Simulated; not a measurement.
**Pt(100) / 2 × (2 Rh(100), 2 Pt(100)) / Pt(100): do interface resistances add?**

Aim: resistance against the number of bilayers, first Pt(100) / 2 × (2 Rh(100), 2 Pt(100)) / Pt(100).

Main program and level: unnamed code; plane-wave DFT, PBE, PAW files; ballistic transport by layer matching (Landauer), zero bias; PAW set soft_1, in the first sound run; inputs show where later runs differ.

## (1) Set-up

The cell holds 14 atoms: 10 Pt and 4 Rh. Its edges and angles: a = 2.773 Å, b = 2.773 Å, c = 26.762 Å, α = 90.0°, β = 90.0°, γ = 90.0°. It derives from Pt and Rh. Regions: lead, 8 atoms (8 Pt); films, 6 atoms (4 Rh and 2 Pt). The structure is stacked along c, and the current runs across the ab planes.

## (2) With 2 films

The film is laid into the lead at the lead's in-plane lattice, and the cell closes on the lead's own image. The mesh across the current, 26×26, is finer than the density's, because channels open and close sharply across the zone. Energies from -1 to 1 eV in steps of 0.036 eV cover the slope of the Fermi function at 300 K, so the program can form a conductance.

The input, input.yaml:

```yaml
crystal:
  lattice:
    - [2.7731313745, 0.0, 0.0]
    - [0.0, 2.7731313745, 0.0]
    - [0.0, 0.0, 26.7617384779]
  atoms:
    - { symbol: Pt, position: [0.0, 0.0, 0.0366362597] }
    - { symbol: Pt, position: [0.5, 0.5, 0.109908779] }
    - { symbol: Pt, position: [0.0, 0.0, 0.1831812983] }
    - { symbol: Pt, position: [0.5, 0.5, 0.2564538177] }
    - { symbol: Rh, position: [0.0, 0.0, 0.3264994282] }
    - { symbol: Rh, position: [0.5, 0.5, 0.3933181298] }
    - { symbol: Pt, position: [0.0, 0.0, 0.4633637403] }
    - { symbol: Pt, position: [0.5, 0.5, 0.5366362597] }
    - { symbol: Rh, position: [0.0, 0.0, 0.6066818702] }
    - { symbol: Rh, position: [0.5, 0.5, 0.6735005718] }
    - { symbol: Pt, position: [0.0, 0.0, 0.7435461823] }
    - { symbol: Pt, position: [0.5, 0.5, 0.8168187017] }
    - { symbol: Pt, position: [0.0, 0.0, 0.890091221] }
    - { symbol: Pt, position: [0.5, 0.5, 0.9633637403] }
kpoints:
  mp_grid: { grid: [13, 13, 1] }
hamiltonian:
  xc: pbe
  pseudopotentials: { kind: paw, paw: { folder: soft_1 } }
scf:
  occupations: { method: fermi_dirac, width: 0.1 }
output:
  transmission: { leads: [[0, 1]], kmesh: [26, 26], e_range: [-1.0, 1.0], de: 0.036 }
  write_potential: true
  write_density: true
  volumetric_format: npy
  elf: true
```

Started as:

```
$ dft run input.yaml --threads 4 --pin off --max-ram 8192MiB --backend cpu --events-out ev --progress --plain --runs-dir out
```

Numbers of over 12 decimals in the logs are rounded to 6 here.

Output:

```text
Engine: dft, aarch64-unknown-linux-gnu
Pseudopotentials: kind: paw
Pseudopotential: Pt, paw, valence charge 18, recommended cutoff 420 eV (normal), soft_1/Pt.paw
Pseudopotential: Rh, paw, valence charge 17, recommended cutoff 420 eV (normal), soft_1/Rh.paw
Functional definition: PBE
  parameter kappa = 0.804
  parameter beta = 0.066725
  exchange = pbe_x(kappa = kappa, mu = beta*pi^2/3)
  correlation = pbe_c(beta = beta)
Crystal: 14 atoms, lattice volume = 205.805 Å³
Basis set: ecut = 420 eV, 4101 PW (Γ)
Bands: 149, of which v1, the nominal top of the filled ones, is band 124 counted from 1 (123 counted from 0)
Symmetry: 16 space group operations
Space group: P4/nmm (ITA 129), of the structure as read, at distance tolerance 5.9e-5 Å
k-points: 28 of 169
Non-local potential: Pt, projectors of the file, l = 0: 3, l = 1: 2, l = 2: 2, l = 3: 1
Non-local potential: Rh, projectors of the file, l = 0: 3, l = 1: 2, l = 2: 2, l = 3: 1
PAW form: soft (Blöchl's): semilocal exchange-correlation on the pseudo side does not see the compensation charge
PAW one-centre angular grid: Pt, 590 points (default); XC on 64 Gauss nodes
PAW one-centre angular grid: Rh, 590 points (default); XC on 64 Gauss nodes
Initial density: superposition of atomic densities (chi_scale 0.1, normalization cell)
Initial wavefunctions: pseudopotential atomic-orbital guess
Functional: x = pbe(κ = 0.804, μ = 0.219515), c = pbe(β = 0.066725)
SCF iter   1: F=—  HF=-150866.626485 eV  |F-HF|=—  |Δ(HF+E_count)|=         —  Δρ=1.20e-1  dr2=5.09e2  ethr=3.10e-3  ⟨swp⟩=4.6  Hψ=12294  notcnv=0  defer=98
preconditioner: auto → Kerker (q_TF=auto, 2.814 Å⁻¹)  [metal: Δε(μ)=0.001 eV  Ē_g=8.084 eV  σ=0.100 eV  W_gap=0.00  n_scr=82 (ndim 8)  ℏωp=30.2 eV  f_vac=0.000  D(μ)=19.91/eV (n_scr^D=242)]
SCF iter   2: F=—  HF=-150861.137449 eV  |F-HF|=—  |Δ(HF+E_count)|=    5.49e0  Δρ=6.12e-2  dr2=1.60e2  ethr=3.10e-3  ⟨swp⟩=2.1  Hψ=6796  notcnv=0  defer=220
SCF iter   3: F=—  HF=-150859.139315 eV  |F-HF|=—  |Δ(HF+E_count)|=    2.00e0  Δρ=1.01e-2  dr2=8.70e-1  ethr=3.10e-3  ⟨swp⟩=2.1  Hψ=6200  notcnv=0  defer=220
SCF iter   4: F=—  HF=-150859.085746 eV  |F-HF|=—  |Δ(HF+E_count)|=   5.36e-2  Δρ=5.06e-3  dr2=2.21e0  ethr=3.51e-4  ⟨swp⟩=1.9  Hψ=4963  notcnv=0  defer=216  recentre
SCF iter   5: F=—  HF=-150859.076310 eV  |F-HF|=—  |Δ(HF+E_count)|=   9.44e-3  Δρ=1.22e-3  dr2=1.46e-1  ethr=3.51e-4  ⟨swp⟩=1.0  Hψ=3943  notcnv=0  defer=216
SCF iter   6: F=—  HF=-150859.075337 eV  |F-HF|=—  |Δ(HF+E_count)|=   9.73e-4  Δρ=3.02e-4  dr2=8.73e-4  ethr=5.90e-5  ⟨swp⟩=1.0  Hψ=3943  notcnv=0  defer=216
SCF iter   7: F=—  HF=-150859.075309 eV  |F-HF|=—  |Δ(HF+E_count)|=   2.80e-5  Δρ=7.51e-5  dr2=1.14e-4  ethr=3.52e-7  ⟨swp⟩=1.1  Hψ=3946  notcnv=0  defer=216
SCF iter   8: F=—  HF=-150859.075308 eV  |F-HF|=—  |Δ(HF+E_count)|=   1.24e-6  Δρ=3.96e-5  dr2=6.55e-5  ethr=4.58e-8  ⟨swp⟩=1.0  Hψ=3943  notcnv=0  defer=216
SCF iter   9: F=—  HF=-150859.074919 eV  |F-HF|=—  |Δ(HF+E_count)|=   3.89e-4  Δρ=7.94e-6  dr2=1.47e-6  ethr=2.64e-8  ⟨swp⟩=1.0  Hψ=3960  notcnv=0  defer=216
SCF iter  10: F=-150859.074919 eV  HF=-150859.074919 eV  |F-HF|=5.28e-8  |Δ(HF+E_count)|=   2.67e-8  Δρ=1.90e-6  dr2=5.72e-8  ethr=4.03e-11  ⟨swp⟩=7.8  Hψ=12262  notcnv=0
SCF 1 converged in 10 iterations: F = -150859.074919 eV  dr2 = 5.72e-8
  greatest PAW one-centre occupation: 1.000 electrons in one spin orbital (limit 2), on the Pt atom at site 7 (counted from 0), in its partial waves of l = 0
transmission: 537 of 5355 steps passed
transmission: 1071 of 5355 steps passed
[...]
transmission: 5355 of 5355 steps passed
SCF converged after 10 iterations
Free energy (F): -150859.074919 eV
Harris-Foulkes:  -150859.074919 eV  (|F-HF|=5.28e-8)
Internal energy: -150858.351092 eV  (E = F + TS)
E sigma→0 (E₀):  -150858.713005 eV
Entropy (-TS):   -0.723827 eV (-51.702 meV/atom)
Fermi energy:    23.162759 eV
--- Per-component energies (eV) ---
  E_band       = -1624.025113
  E_kinetic    = 8122.728781
  E_local      = -20196.330592  (includes V_loc(G=0)·N_el)
  E_nonlocal   = 3231.480581
  E_hartree    = 7640.401533
  E_xc         = -3133.819165
  E_vxc        = -3731.469885  (∫ρ·V_xc dr)
  E_paw        = -109252.157831  (= ΣΔE_a)
  E_vpaw       = -4331.248230  (= ΣTr[D̂ρ^β])
  E_aug_tail   = 0.011803  (compensation charges beyond the density's cutoff)
  E_ewald      = -37270.666203
  E_smearing   = -0.723827  (= −TS)
  E_closure    = 0.000000  (closes the sum)
  Σ components = -150859.074919   (vs F -150859.074919, Δ=0.00e0)
--- Band table (eV; the first three rows and the last of 28) ---
  k-point 0: bands = [... 120 lower, 22.4665, 22.4698, 22.5169, 22.5207, 22.6351, 22.6351, 22.8106, 22.9185, ... 21 higher]
  k-point 1: bands = [... 120 lower, 22.2386, 22.3231, 22.4172, 22.6440, 22.6662, 22.7407, 22.8251, 22.8469, ... 21 higher]
  k-point 2: bands = [... 120 lower, 22.2184, 22.2435, 22.2988, 22.3650, 22.4250, 22.6676, 22.9111, 22.9519, ... 21 higher]
  k-point 27: bands = [... 120 lower, 23.6507, 23.6679, 23.6844, 23.7052, 23.7874, 23.9255, 24.7179, 25.6934, ... 21 higher]
--- Transmission ---
  basis      : 69 plane waves across, 51 finite elements along
  points     : 105, standing for a mesh of 26 x 26
  filling    : by the input's occupations and mesh, since the crystals that have channels conduct as metals do. If one of these is a semiconductor, that mesh has misplaced its level
  energies   : 56 from -1.000000 to 0.980000 eV about the Fermi level, 0.036000 eV apart; the leads are filled to 0.000000 eV, and channels, transmission and decay are at 0.008000 eV
  crystal 0  : Pt1, at the sites [0, 1], period 1.9609 Å, over 15.69 Å; its Hamiltonian steps by up to 11.5 meV
    offset         : up to 0.0000 Å between an atom of the period and one for which it stands
    filled         : 13.6 meV over the level at which it is neutral
    channels       : 2.137574e0 a spin
    conductance    : 2.1639e15 S/m² at 300 K; may be off by some 0.0 % by where its bands' edges are placed, 5.1 % from the k-mesh, 2.4 % from the distance to neutral
    slowest decay  : 0.0230 /Å at (0.4615, 0.0385)
  junction   : crystal 0 to crystal 0, 0.70 to 25.50 Å
    transmission   : 1.155215e0 a spin
    conductance    : 1.1778e15 S/m² at 300 K (1.2189e15 on every other point, 1.1833e15 on every other energy)
    error estimate : 0.5 % from the energy spacing and 0.1 % from band edges of the leads and from resonances (wavevectors taken as independent; lower de), 5.1 % from the k-mesh, 12.9 % from the steps of its leads' Hamiltonians or their offsets (lay more layers), 1.7 % from the distance to neutral
    resistance     : 3.8691e-4 Ω µm² beyond half of each lead's own
```

It took 2.5 min on 4 threads of Arm Neoverse V2, shared host; peak memory 1.2 GiB.

In the SCF lines HF is the Harris–Foulkes energy and dr2 the Hartree energy of the density residual, in eV; the loop may stop once dr2 is under the threshold and the program's other checks hold. Hψ counts applications of the Hamiltonian.

Numbers from this step:

* free energy: -150859.0749 eV
* energy at zero smearing: -150858.7130 eV
* Fermi energy: 23.16 eV
* cell area: 7.690 Å²
* step of the lead's potential: 11.5 meV
* ballistic conductance of the lead: 2.16e15 S/m²
* estimated errors of the lead's conductance: 0, 5.1, 2.4 % (band edges, k-mesh, distance from neutral)
* lead conductance per cell: 2.148 G₀
* conductance of the junction: 1.18e15 S/m²
* junction conductance per cell: 1.169 G₀
* estimated errors of the junction's conductance: 0.5, 0.1, 5.1, 12.9, 1.7 % (energy step, band edges, k-mesh, leads' steps, distance from neutral)
* area resistance that the stack adds (contact term taken off, spin by spin): 0.3869 fΩ m²

Per spin. Table of transmission, zone mean by energy, zero at the Fermi level:

| energy (eV) | transmission, zone mean |
| --- | --- |
| -1.000 | 1.19 |
| -0.964 | 1.19 |
| -0.892 | 1.23 |
| -0.856 | 1.24 |
| -0.784 | 1.31 |
| -0.748 | 1.28 |
| -0.676 | 1.29 |
| -0.640 | 1.28 |
| -0.568 | 1.34 |
| -0.532 | 1.38 |
| -0.460 | 1.38 |
| -0.424 | 1.40 |
| -0.352 | 1.35 |
| -0.316 | 1.38 |
| -0.244 | 1.44 |
| -0.208 | 1.41 |
| -0.136 | 1.33 |
| -0.100 | 1.32 |
| -0.028 | 1.21 |
| 0.008 | 1.16 |
| 0.080 | 1.05 |
| 0.116 | 0.999 |
| 0.188 | 0.826 |
| 0.224 | 0.798 |
| 0.296 | 0.735 |
| 0.332 | 0.741 |
| 0.404 | 0.746 |
| 0.440 | 0.752 |
| 0.512 | 0.710 |
| 0.548 | 0.725 |
| 0.620 | 0.741 |
| 0.656 | 0.744 |
| 0.728 | 0.749 |
| 0.764 | 0.752 |
| 0.836 | 0.762 |
| 0.872 | 0.772 |
| 0.944 | 0.775 |
| 0.980 | 0.769 |

Per spin. Table of open channels, zone mean, lead by energy, zero at the Fermi level:

| energy (eV) | open channels, zone mean, lead |
| --- | --- |
| -1.000 | 1.95 |
| -0.892 | 1.96 |
| -0.820 | 2.02 |
| -0.712 | 1.93 |
| -0.640 | 2.01 |
| -0.532 | 2.10 |
| -0.424 | 2.28 |
| -0.352 | 2.35 |
| -0.244 | 2.41 |
| -0.136 | 2.36 |
| -0.064 | 2.36 |
| 0.008 | 2.14 |
| 0.044 | 2.00 |
| 0.116 | 1.61 |
| 0.224 | 1.27 |
| 0.332 | 1.12 |
| 0.404 | 1.03 |
| 0.512 | 0.854 |
| 0.620 | 0.901 |
| 0.692 | 0.877 |
| 0.800 | 0.859 |
| 0.872 | 0.859 |
| 0.980 | 0.859 |

Transmission over k1 and k2. At 0.0080 eV from the Fermi level.

Values, 12 rows by 16 columns, each cell a mean:
```
0.60 0.39 0.82 1.66 1.52 0.98 0.25 0.50 1.35 0.27 0.47 1.24 1.68 1.37 0.61 0.29
0.29 1.13 1.26 1.58 1.50 0.91 0.58 1.02 1.13 0.89 0.61 1.15 1.58 1.47 1.25 0.84
1.34 1.68 1.62 1.39 1.36 1.30 1.06 1.08 1.21 0.99 1.19 1.32 1.38 1.38 1.76 1.67
1.92 0.81 1.03 1.26 1.35 1.43 1.61 1.75 1.64 1.77 1.50 1.40 1.33 1.19 0.83 1.29
0.76 0.23 0.72 0.64 1.49 1.65 1.56 1.41 1.41 1.42 1.64 1.65 1.25 0.46 0.66 0.22
0.38 1.32 1.11 1.10 1.34 1.75 1.50 1.21 1.55 1.20 1.69 1.63 1.21 1.08 1.23 1.04
0.28 0.58 0.99 0.84 1.41 1.81 1.54 1.08 1.26 1.10 1.77 1.73 1.15 0.85 0.94 0.29
1.45 0.40 0.66 0.93 1.45 1.49 1.59 1.78 1.67 1.77 1.50 1.48 1.36 0.68 0.55 0.69
1.75 1.27 1.39 1.33 1.35 1.38 1.54 1.49 1.42 1.53 1.48 1.36 1.35 1.30 1.37 1.55
0.89 1.58 1.54 1.40 1.34 1.18 0.56 0.95 1.14 0.75 0.77 1.26 1.38 1.40 1.64 1.45
0.06 0.77 1.18 1.75 1.48 0.53 0.49 0.98 1.40 0.74 0.41 0.88 1.69 1.55 1.06 0.45
1.45 0.31 0.26 1.22 1.63 1.81 0.69 0.24 0.62 0.31 1.15 1.86 1.50 0.84 0.14 0.66
```
Columns: k1 (b1) from -0.5 to 0.462; rows upwards: k2 (b2) from -0.5 to 0.462.

Open channels over k1 and k2. At 0.0080 eV from the Fermi level.

Ten even steps from '_' (0.00) to '@' (4.00):
```
++::::__####@@@@@@@@++++__@@__++++@@@@@@@@####__::::
__::::########++++______++@@++______++++########::::
____##++++++++##++++++++++@@++++++++++##++++++++##__
++####++++++++++++::::::######::::::++++++++++++####
@@####++++++++++++++::::######::::++++++++++++++####
@@@@##++++++++++++++++::######::++++++++++++++++##@@
@@@@++##++++++++++++++++######++++++++++++++++##++@@
@@@@++++++++++++++++++++++++++++++++++++++++++++++@@
@@@@__++::++++++++++++++++++++++++++++++++++::++__@@
@@++__++::::++++++++++++++++++++++++++++++::::++__++
@@++__++::::::++++++++++++++++++++++++++::::::++__++
++__++++########++++++++++##++++++++++########++++__
++@@@@@@########++++++++######++++++++########@@@@@@
++__++++########++++++++++##++++++++++########++++__
@@++__++::::::++++++++++++++++++++++++++::::::++__++
@@++__++::::++++++++++++++++++++++++++++++::::++__++
@@@@__++::++++++++++++++++++++++++++++++++++::++__@@
@@@@++++++++++++++++++++++++++++++++++++++++++++++@@
@@@@++##++++++++++++++++######++++++++++++++++##++@@
@@@@##++++++++++++++++::######::++++++++++++++++##@@
@@####++++++++++++++::::######::::++++++++++++++####
++####++++++++++++::::::######::::::++++++++++++####
____##++++++++##++++++++++@@++++++++++##++++++++##__
__::::########++++______++@@++______++++########::::
++::::__####@@@@@@@@++++__@@__++++@@@@@@@@####__::::
++++____++@@@@@@@@@@@@@@++++++@@@@@@@@@@@@@@++____++
```
Columns: k1 (b1) from -0.5 to 0.462; rows upwards: k2 (b2) from -0.5 to 0.462.

Valence density in the ca plane at fractional y = 0.000, with atoms of Pt and Rh within 0.2 Å of it. It is the smooth field of the valence electrons, not physical close to the nuclei.

Ten even steps from '0' (0 e/Å³) to '9' (13 e/Å³), each cell a mean:
```
03663000000147620000002685100000257510000003
01331000000013210000000231000000023200000001
00000000000000000000000000000000000000000000
00000000000000000000000000000000000000000000
00000000000000000000000000000000000000000000
00110000000011100000000111000000012100000000
02552000000035420000001463000000145410000002
14774000000158730000003896100000268620000004
```
Columns run along c (16.0 Å, from fractional 0.00 to 0.60 of the cell), rows up along a (2.8 Å). Atoms in or near the plane, at fractional coordinates: Pt at (0.04, 0.00), Pt at (0.18, 0.00), Rh at (0.33, 0.00), Pt at (0.46, 0.00).

Electrostatic potential energy in the ca plane at fractional y = 0.000, with atoms of Pt and Rh within 0.2 Å of it. With pseudopotentials it is smooth inside the atoms' cores, unlike the true potential.

Ten even steps from '0' (-50 eV) to '9' (26 eV), each cell a mean:
```
72002799999610038999984001599998400158999972
85225899999842369999996334799999732479999985
98778999999987789999999878999999977899999998
99999999999999999999999999999999999999999999
99889999999998899999999989999999988999999999
96447999999864579999998546899999854589999997
73113799999620148999985102699998510259999983
61001699999510027999983000599998300048999972
```
Columns run along c (16.0 Å, from fractional 0.00 to 0.60 of the cell; values clipped at the 3rd and 97th percentile), rows up along a (2.8 Å). Atoms in or near the plane, at fractional coordinates: Pt at (0.04, 0.00), Pt at (0.18, 0.00), Rh at (0.33, 0.00), Pt at (0.46, 0.00).

ELF in the ca plane at fractional y = 0.000, with atoms of Pt and Rh within 0.2 Å of it. It is the smooth field of the valence electrons, not physical close to the nuclei.

Ten even steps from '0' (0.13) to '9' (0.75), each cell a mean:
```
46776310001467763100026898410012577652000137
24664211111256542111113675211112356531111114
12332111111123321112211221121112223211122211
11221112221122211222221111222112222211222221
11221112221112211122221111121112222211222211
23553111111235431111111453111112245421111112
35665310001466652100115787311012466642100126
47777410001577763100027999510013677762000148
```
Columns run along c (16.0 Å, from fractional 0.00 to 0.60 of the cell), rows up along a (2.8 Å). Atoms in or near the plane, at fractional coordinates: Pt at (0.04, 0.00), Pt at (0.18, 0.00), Rh at (0.33, 0.00), Pt at (0.46, 0.00).

The lead's potential steps by 12 meV from period to period, small in itself. The program estimates the junction's conductance to 5.1 % from the k-mesh, 1.7 % from the leads' distance from neutral and 13 % from their steps.

By hand: 1/G − 1/G_lead = 1/1.178 − 1/2.164 = 0.387 fΩ m² with G in 10¹⁵ S/m².

## (3) With 3 films, bilayers 3

The stack now holds 3 films; the k-mesh follows the cell, and the energies span -0.27 to 0.27 eV.

System of this step: Pt(100) / 3 × (2 Rh(100), 2 Pt(100)) / Pt(100). The cell holds 18 atoms: 12 Pt and 6 Rh. Cell: a = 2.773 Å, b = 2.773 Å, c = 34.260 Å, α = 90.0°, β = 90.0°, γ = 90.0°. It derives from Pt and Rh. Regions: lead, 8 atoms (8 Pt); films, 10 atoms (6 Rh and 4 Pt). The structure is stacked along c, and the current runs across the ab planes.

The input, input.yaml:

```yaml
crystal:
  lattice:
    - [2.7731313745, 0.0, 0.0]
    - [0.0, 2.7731313745, 0.0]
    - [0.0, 0.0, 34.2599077169]
  atoms:
    - { symbol: Pt, position: [0.0, 0.0, 0.0286179989] }
    - { symbol: Pt, position: [0.5, 0.5, 0.0858539966] }
    - { symbol: Pt, position: [0.0, 0.0, 0.1430899943] }
    - { symbol: Pt, position: [0.5, 0.5, 0.200325992] }
    - { symbol: Rh, position: [0.0, 0.0, 0.2550413265] }
    - { symbol: Rh, position: [0.5, 0.5, 0.3072359977] }
    - { symbol: Pt, position: [0.0, 0.0, 0.3619513322] }
    - { symbol: Pt, position: [0.5, 0.5, 0.4191873299] }
    - { symbol: Rh, position: [0.0, 0.0, 0.4739026644] }
    - { symbol: Rh, position: [0.5, 0.5, 0.5260973356] }
    - { symbol: Pt, position: [0.0, 0.0, 0.5808126701] }
    - { symbol: Pt, position: [0.5, 0.5, 0.6380486678] }
    - { symbol: Rh, position: [0.0, 0.0, 0.6927640023] }
    - { symbol: Rh, position: [0.5, 0.5, 0.7449586735] }
    - { symbol: Pt, position: [0.0, 0.0, 0.799674008] }
    - { symbol: Pt, position: [0.5, 0.5, 0.8569100057] }
    - { symbol: Pt, position: [0.0, 0.0, 0.9141460034] }
    - { symbol: Pt, position: [0.5, 0.5, 0.9713820011] }
kpoints:
  mp_grid: { grid: [13, 13, 1] }
hamiltonian:
  xc: pbe
  pseudopotentials: { kind: paw, paw: { folder: soft_1 } }
scf:
  occupations: { method: fermi_dirac, width: 0.1 }
output:
  transmission:
    leads: [[0, 1]]
    kmesh: [26, 26]
    e_range: [-0.27, 0.27]
    de: 0.036
  write_potential: true
  write_density: true
  volumetric_format: npy
```

Output:

```text
[...]
Crystal: 18 atoms, lattice volume = 263.468 Å³
Basis set: ecut = 420 eV, 5231 PW (Γ)
Bands: 191, of which v1, the nominal top of the filled ones, is band 159 counted from 1 (158 counted from 0)
Symmetry: 16 space group operations
[...]
k-points: 28 of 169
[...]
--- Transmission ---
  basis      : 69 plane waves across, 64 finite elements along
  points     : 105, standing for a mesh of 26 x 26
[...]
filled         : 10.7 meV over the level at which it is neutral
    channels       : 2.102071e0 a spin
[...]
slowest decay  : 0.0284 /Å at (0.4615, 0.0385)
  junction   : crystal 0 to crystal 0, 0.70 to 33.00 Å
    transmission   : 1.089842e0 a spin
[...]
resistance     : 4.6026e-4 Ω µm² beyond half of each lead's own
[key lines of the parts left out:]
SCF converged after 11 iterations
Free energy (F): -188714.419030 eV
Fermi energy:    23.118583 eV
```

Wall time 1.8 min (4 threads); peak memory 1.7 GiB; 6.2 min of CPU time.

Numbers from this step:

```
free energy                                                                : -188714.4190 eV
energy at zero smearing                                                    : -188713.9453 eV
Fermi energy                                                               : 23.12 eV
step of the lead's potential                                               : 12 meV
ballistic conductance of the lead                                          : 2.18e15 S/m²
estimated errors of the lead's conductance                                 : 0, 5.1, 1.9 % (band edges, k-mesh, distance from neutral)
lead conductance per cell                                                  : 2.160 G₀
conductance of the junction                                                : 1.09e15 S/m²
junction conductance per cell                                              : 1.079 G₀
estimated errors of the junction's conductance                             : 0.3, 0.1, 5.2, 100.4, 1.1 % (energy step, band edges, k-mesh, leads' steps, distance from neutral)
area resistance that the stack adds (contact term taken off, spin by spin) : 0.4603 fΩ m²
```

Per spin. Transmission, zone mean against energy, zero at the Fermi level:

| energy (eV) | transmission, zone mean |
| --- | --- |
| -0.270 | 1.26 |
| -0.234 | 1.28 |
| -0.198 | 1.27 |
| -0.162 | 1.22 |
| -0.126 | 1.17 |
| -0.090 | 1.15 |
| -0.054 | 1.13 |
| -0.018 | 1.09 |
| 0.018 | 1.09 |
| 0.054 | 1.00 |
| 0.090 | 0.916 |
| 0.126 | 0.874 |
| 0.162 | 0.857 |
| 0.198 | 0.771 |
| 0.234 | 0.771 |
| 0.270 | 0.781 |

The conductance of the junction is 1.1e15 S/m², 7.7 % under the 1.2e15 S/m² of the last finished run, no more than the error estimates, leads' steps apart, of 5.1 and 5.2 % together. The estimate from the leads' steps, 100 %, is larger still.

(Continued in part 2 of 2.)

[Logs are printed without paths, hosts, clocks, repeated set-up lines and the standing remarks that a program may print on its own settings, such as how far it seeks lower states.]

[Hosts, paths, dates, database ids (printed as entryN), source tags and the programs' standing remarks are cut or masked in the printed files.]
